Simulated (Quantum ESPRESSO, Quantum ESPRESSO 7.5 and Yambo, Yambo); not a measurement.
## SnI2 (1T monolayer): G0W0 with Yambo, start to end

Aim: the G0W0 gap of SnI2 (1T monolayer) on PBE, step by step.

Method: PBE and many-body steps on it, plane waves, in Quantum ESPRESSO 7.5 and Yambo 5.3.0.

This is a report of a sequence of runs, with most program output left out.

### Step 1. Starting point

The cell holds 3 atoms: 1 Sn and 2 I. Its edges and angles: a = 4.579 Å, b = 4.579 Å, c = 16.000 Å, α = 90.0°, β = 90.0°, γ = 120.0°. Vacuum lies along c.

The structure was relaxed with PBE. The runs that relaxed it are not among those shown. Spin-orbit coupling is left out unless a step names it.

### Step 2. Ground state

This step: Quantum ESPRESSO 7.5; DFT, PBE, plane waves, norm-conserving pseudopotentials.

The ground-state density comes first.

Input file pw.in:

```
&control
  calculation = 'scf'
  prefix = 'x'
  outdir = 'o'
  pseudo_dir = 'pseudo'
/
&system
  ibrav = 0
  nat = 3
  ntyp = 2
  ecutwfc = 84.0
  nbnd = 41
  force_symmorphic = .true.
/
&electrons
  conv_thr = 1e-10
  electron_maxstep = 80
  mixing_beta = 0.5
/
ATOMIC_SPECIES
  Sn 118.71 Sn.upf
  I 126.9 I.upf
CELL_PARAMETERS angstrom
  4.5785710150 0.0000000003 0.0000000000
  -2.2892855077 3.9651588119 0.0000000000
  0.0000000000 0.0000000000 16.0000000000
ATOMIC_POSITIONS crystal
  Sn 0.0000000000 0.0000000000 0.5000000000
  I 0.3333333333 0.6666666667 0.6153960263
  I 0.6666666667 0.3333333333 0.3846039737
K_POINTS automatic
  9 9 1 0 0 0
```

Command:

```console
$ OMP_NUM_THREADS=1 mpirun -n 8 pw.x -nk 8 -in pw.in > pw.out
```

The job ended after 43 s (8 MPI ranks of Arm Neoverse V2, shared host; peak memory 2 GiB).

This step gave:

```
total energy               : -23049.8725 eV
gap                        : 2.051 eV
k of the valence top       : 0.1111, 0.1111, 0
k of the conduction bottom : 0, 0, 0
least direct gap           : 2.441 eV
```

The gap is indirect, with the least direct gap 0.39 eV higher.

### Step 3. Bands along the symmetry lines

The cheap functional maps the bands first; the places of the edges decide which points the dearer methods must see.

Input file pw.in:

```
&control
  calculation = 'bands'
  prefix = 'x'
  outdir = 'o'
  pseudo_dir = 'pseudo'
/
&system
  ibrav = 0
  nat = 3
  ntyp = 2
  ecutwfc = 84.0
  nbnd = 42
  force_symmorphic = .true.
/
&electrons
  conv_thr = 1e-9
  electron_maxstep = 80
  diago_full_acc = .true.
  diago_thr_init = 5e-6
/
ATOMIC_SPECIES
  Sn 118.71 Sn.upf
  I 126.9 I.upf
CELL_PARAMETERS angstrom
  4.5785710150 0.0000000003 0.0000000000
  -2.2892855077 3.9651588119 0.0000000000
  0.0000000000 0.0000000000 16.0000000000
ATOMIC_POSITIONS crystal
  Sn 0.0000000000 0.0000000000 0.5000000000
  I 0.3333333333 0.6666666667 0.6153960263
  I 0.6666666667 0.3333333333 0.3846039737
K_POINTS crystal
  25
  0.00000000 0.00000000 0.00000000 1
  0.06250000 0.00000000 0.00000000 1
  0.12500000 0.00000000 0.00000000 1
  0.18750000 0.00000000 0.00000000 1
  0.25000000 0.00000000 0.00000000 1
  0.31250000 0.00000000 0.00000000 1
  0.37500000 0.00000000 0.00000000 1
  0.43750000 0.00000000 0.00000000 1
  0.50000000 0.00000000 0.00000000 1
  0.47916667 0.04166667 0.00000000 1
  0.45833333 0.08333333 0.00000000 1
  0.43750000 0.12500000 0.00000000 1
  0.41666666 0.16666666 0.00000000 1
  0.39583333 0.20833333 0.00000000 1
  0.37500000 0.25000000 0.00000000 1
  0.35416666 0.29166666 0.00000000 1
  0.33333333 0.33333333 0.00000000 1
  0.29166666 0.29166666 0.00000000 1
  0.25000000 0.25000000 0.00000000 1
  0.20833333 0.20833333 0.00000000 1
  0.16666666 0.16666666 0.00000000 1
  0.12500000 0.12500000 0.00000000 1
  0.08333333 0.08333333 0.00000000 1
  0.04166667 0.04166667 0.00000000 1
  0.00000000 0.00000000 0.00000000 1
```

The job ended after 19 s (8 MPI ranks; peak memory 1.9 GiB; 2.5 min of CPU time).

This step gave:

| Quantity | Value |
| --- | --- |
| gap | 2.048 eV |
| k of the valence top | 0.125, 0.125, 0 |
| k of the conduction bottom | 0, 0, 0 |
| least direct gap | 2.440 eV |

The gap is 2.048 eV, −0.003 eV from the run before at this level.

Electronic bands along the path, in eV, zero at the top of the highest filled band:

```
  point  band 33  band 34  band 35  band 36  band 37  band 38  band 39  band 40
      Γ    -1.15    -0.97    -0.97    -0.39     2.05     2.92     2.92     5.33
halfway    -1.69    -1.25    -0.96    -0.12     2.66     3.35     3.52     5.73
      M    -2.03    -1.22    -1.07    -0.60     2.85     3.60     3.83     5.24
halfway    -2.20    -1.28    -1.20    -0.26     3.32     3.47     3.86     5.72
      K    -2.52    -1.27    -1.27    -0.11     3.52     3.52     4.01     6.80
halfway    -1.62    -1.29    -1.09    -0.03     3.00     3.26     3.57     5.93
      Γ    -1.15    -0.97    -0.97    -0.39     2.05     2.92     2.92     5.33
```

### Step 4. Empty states on the mesh, 6×6×1 mesh, 172 bands

The sums over transitions need many empty states on a uniform mesh; this step solves for them.

Input file pw.in:

```
&control
  calculation = 'nscf'
  prefix = 'x'
  outdir = 'o'
  pseudo_dir = 'pseudo'
/
&system
  ibrav = 0
  nat = 3
  ntyp = 2
  ecutwfc = 84.0
  nbnd = 172
  force_symmorphic = .true.
/
&electrons
  conv_thr = 1e-9
  electron_maxstep = 80
  diago_full_acc = .true.
  diago_thr_init = 5e-6
/
ATOMIC_SPECIES
  Sn 118.71 Sn.upf
  I 126.9 I.upf
CELL_PARAMETERS angstrom
  4.5785710150 0.0000000003 0.0000000000
  -2.2892855077 3.9651588119 0.0000000000
  0.0000000000 0.0000000000 16.0000000000
ATOMIC_POSITIONS crystal
  Sn 0.0000000000 0.0000000000 0.5000000000
  I 0.3333333333 0.6666666667 0.6153960263
  I 0.6666666667 0.3333333333 0.3846039737
K_POINTS automatic
  6 6 1 0 0 0
```

Command:

```console
$ OMP_NUM_THREADS=1 mpirun -n 8 pw.x -nk 4 -in pw.in > pw.out
```

It took 77 s on 8 MPI ranks; peak memory 2.1 GiB; 10 min of CPU time.

This step gave:

```yaml
gap: 2.079 eV
k_of_the_valence_top: 0.1667, 0.1667, 0
k_of_the_conduction_bottom: 0, 0, 0
least_direct_gap: 2.441 eV
k_points_computed: 7
lowest_point_of_the_top_converged_band_above_the_valence_top: 34.80 eV
```

On this mesh the gap is 2.079 eV.

### Step 5. Conversion and set-up

This step: Yambo 5.3.0; conversion and set-up on PBE, plane waves, norm-conserving pseudopotentials.

The states are converted to the many-body program's format and the q mesh is built.

Command:

```console
$ (cd o/x.save; p2y > p2y.log; mv SAVE ../..); yambo > setup.log
```

### Step 6. Screening and self-energy, 6×6×1 mesh, 172 bands, screening to 108.8 eV

G0W0 replaces the xc potential by the self-energy, built once from these orbitals. Only a window of levels is corrected, while the sums run over the empty bands that the input names.

This step: G0W0 on PBE, plane waves, norm-conserving pseudopotentials.

Input file gw1.in:

```
HF_and_locXC
gw0
dyson
ppa
em1d
rim_cut
rim_w
RandQpts= 3000000
RandGvec= 100 RL
CUTGeo= "slab z"
RandGvecW= 9 RL
EXXRLvcs= 84 Ry
VXCRLvcs= 336 Ry
Chimod= "HARTREE"
% BndsRnXp
 1 | 172 |
%
NGsBlkXp= 8 Ry
% LongDrXp
 1 | 1 | 0 |
%
% GbndRnge
 1 | 172 |
%
DysSolver= "n"
ExtendOut
PPAPntXp= 27.21138 eV
% QPkrange
 5 | 5 | 35 | 38 |
 1 | 1 | 35 | 38 |
%
```

Command:

```console
$ OMP_NUM_THREADS=2 mpirun -n 4 yambo -F gw1.in -J gw1 -C gw1 > gw1.log
```

This step gave:

```yaml
g0w0_gap_on_the_points_computed: 3.358 eV
starting_gap_on_the_mesh: 2.079 eV
k_of_the_valence_top: 0.1667, 0.1667, 0
k_of_the_conduction_bottom: 0, 0, 0
least_direct_g0w0_gap_on_the_computed_points: 3.780 eV
z_at_the_valence_top: 0.7793
z_at_the_conduction_bottom: 0.7952
```

The gap on the mesh goes from 2.08 eV to 3.36 eV, a correction of +1.28 eV. The start differs from the 2.05 eV found before because the two sample other k points.

Limits: finite bands, cutoff and mesh; no spin-orbit coupling. v1 is the top filled band, c1 the lowest empty one. The levels before and after the correction (eV, zero at the valence-band top of each column):

```
           conduction bottom  valence top
Kohn-Sham               2.08         0.00
     G0W0               3.36         0.00
```

```
                        level  energy (eV)
Kohn-Sham                Γ v2       -0.941
Kohn-Sham                Γ v1       -0.363
Kohn-Sham                Γ c1        2.079
Kohn-Sham                Γ c2        2.946
Kohn-Sham  (0.167 0.167 0) v2       -1.063
Kohn-Sham  (0.167 0.167 0) v1        0.000
Kohn-Sham  (0.167 0.167 0) c1        3.034
Kohn-Sham  (0.167 0.167 0) c2        3.294
     G0W0                Γ v2       -1.111
     G0W0                Γ v1       -0.422
     G0W0                Γ c1        3.358
     G0W0                Γ c2        4.382
     G0W0  (0.167 0.167 0) v2       -1.293
     G0W0  (0.167 0.167 0) v1        0.000
     G0W0  (0.167 0.167 0) c1        4.467
     G0W0  (0.167 0.167 0) c2        4.750
```

### Step 7. Where the time went

Times are wall times on the hardware named with each run, good to a factor of about two.

```
                          step     time  memory (GiB)
                  ground state     43 s           2.0
bands along the symmetry lines     19 s           1.9
      empty states on the mesh     77 s           2.1
```

### Step 8. Results

- PBE gap: 2.05 eV, indirect
- G0W0 gap on the mesh: 3.36 eV
- G0W0 gap over the zone (rigid shift): 3.33 eV
- GW settings: 6×6×1 mesh, 172 bands, screening to 108.8 eV, Godby-Needs plasmon pole
- known limits: not at the basis limit; no spin-orbit coupling

**Reading.** G0W0 moves the gap on the mesh from 2.08 eV to 3.36 eV (+1.28 eV), with Z of 0.78 and 0.80 at the edges. The mesh misses the band edges by 0.03 eV in all; a rigid shift gives 3.33 eV for the zone. Only 2 of the mesh's irreducible points were corrected, so a valley elsewhere could overtake. The dearest step here is «screening and self-energy». Bands and cutoff are finite, so the gap is not at the basis limit. The miss can reach some tenths of an eV and take either sign; the mesh is an error of its own. In the G0W0 run levels were corrected at 2 k points alone, so a gap called «on the mesh» is the least over those, and an edge elsewhere would be missed. The many-body steps are scalar-relativistic: spin-orbit coupling is not in them.

[Paths, hosts, dates, memory and timing lines, banners, echoed tables and standing remarks are left out of the program output.]

[Logs are printed without paths, hosts, clocks, repeated set-up lines and the standing remarks that a program may print on its own settings, such as how far it seeks lower states.]

[Runs of the session that timed out or met a known fault of the program may be left out.]

[Hosts, paths, dates, database ids (printed as entryN), source tags and the programs' standing remarks are cut or masked in the printed files.]
